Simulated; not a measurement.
# PbF2 (model cell, started as rutile), mode at q = (0, 0, -0.5) of 59.6i cm⁻¹, pattern of space group no. 63: energy from the parent against largest atomic shift, fitted and tested on a withheld row

System: PbF2 (model cell, started as rutile), mode at q = (0, 0, -0.5) of 59.6i cm⁻¹, pattern of space group no. 63, 4 Pb and 8 F in the cell. Cell as run: a = 5.596, b = 5.596, c = 7.776 Å, angles 90.0, 90.0, 90.0°, 12 atoms. From the study “PbF2 (model cell, started as rutile): following an unstable mode”.

Method: DFT PBEsol, scalar-relativistic, plane waves, PAW. Settings shared by all rows: cutoff 420 eV. Each path keeps the symmetry of its pattern, so a lower phase may lie along a pattern not tried. Spin-orbit coupling is left out, which can matter for the heavy elements here. The starting cell was built on a prototype and not taken from a measurement, so the phase need not exist.

Results; the value marked ? is withheld:

```csv
largest atomic shift (Å),energy from the parent (meV/atom)
0,0.00
0.04,-0.12
0.08,-0.44
0.14,-1.17
0.22,?
0.32,-0.56
0.45,10.33
```

Q: What energy from the parent should the row at largest atomic shift = 0.22 Å hold? Fit a suitable law to the other rows.

**Law.** Measured from the parent, where it is zero, the energy is expanded in even powers of the amplitude, as for a mode whose two signs are alike. In symbols, E = c2 u² + c4 u⁴ + c6 u⁶, with energy from the parent in meV/atom.

**Fit.** Least squares on 5 rows gives c2 = -73.5183, c4 = 715.266 and c6 = -495.307.

```csv
largest atomic shift (Å),computed,fit,computed − fit
0.04,-0.12,-0.116,-0.004
0.08,-0.44,-0.441,0.001
0.14,-1.17,-1.170,0.000
0.32,-0.56,-0.560,0.000
0.45,10.33,10.330,0.000
```

The quadratic term is negative, so the parent is unstable along this mode; the fit's minimum lies at u = 0.233 Å, 1.96 meV/atom down.

**Prediction.** At largest atomic shift = 0.22 Å the law predicts -1.939 meV/atom. The computed value is -1.93 meV/atom, 0.009 above the prediction. The row lies between fitted rows, so this is an interpolation. The miss is 4.5 times the rms residual of the fit, 0.002.

Wall times in the study that this comes from, which may hold more runs than are used here (PBEsol, PbF2, cutoff 420 eV), all on 8 threads of Arm Neoverse V2, shared host:

| run | atoms | k-mesh | q-mesh | runs | wall time |
| --- | --- | --- | --- | --- | --- |
| SCF | 6 | 4×4×6 | – | 1 | 0.96 s |
| cell relaxation | 6 | 4×4×6 | – | 2 | 3.5 to 7.2 s each |
| DFPT phonons and Raman tensors | 6 | 4×4×6 | – | 1 | 2.1 min |
| DFPT phonons | 6 | 4×4×6 | 1×1×2 | 1 | 18 s |
| SCF | 12 | 4×4×4 | – | 7 | 2.1 to 3 s each |

[Logs are printed without paths, hosts, clocks, repeated set-up lines and the standing remarks that a program may print on its own settings, such as how far it seeks lower states.]

[Hosts, paths, dates, database ids (printed as entryN), source tags and the programs' standing remarks are cut or masked in the printed files.]
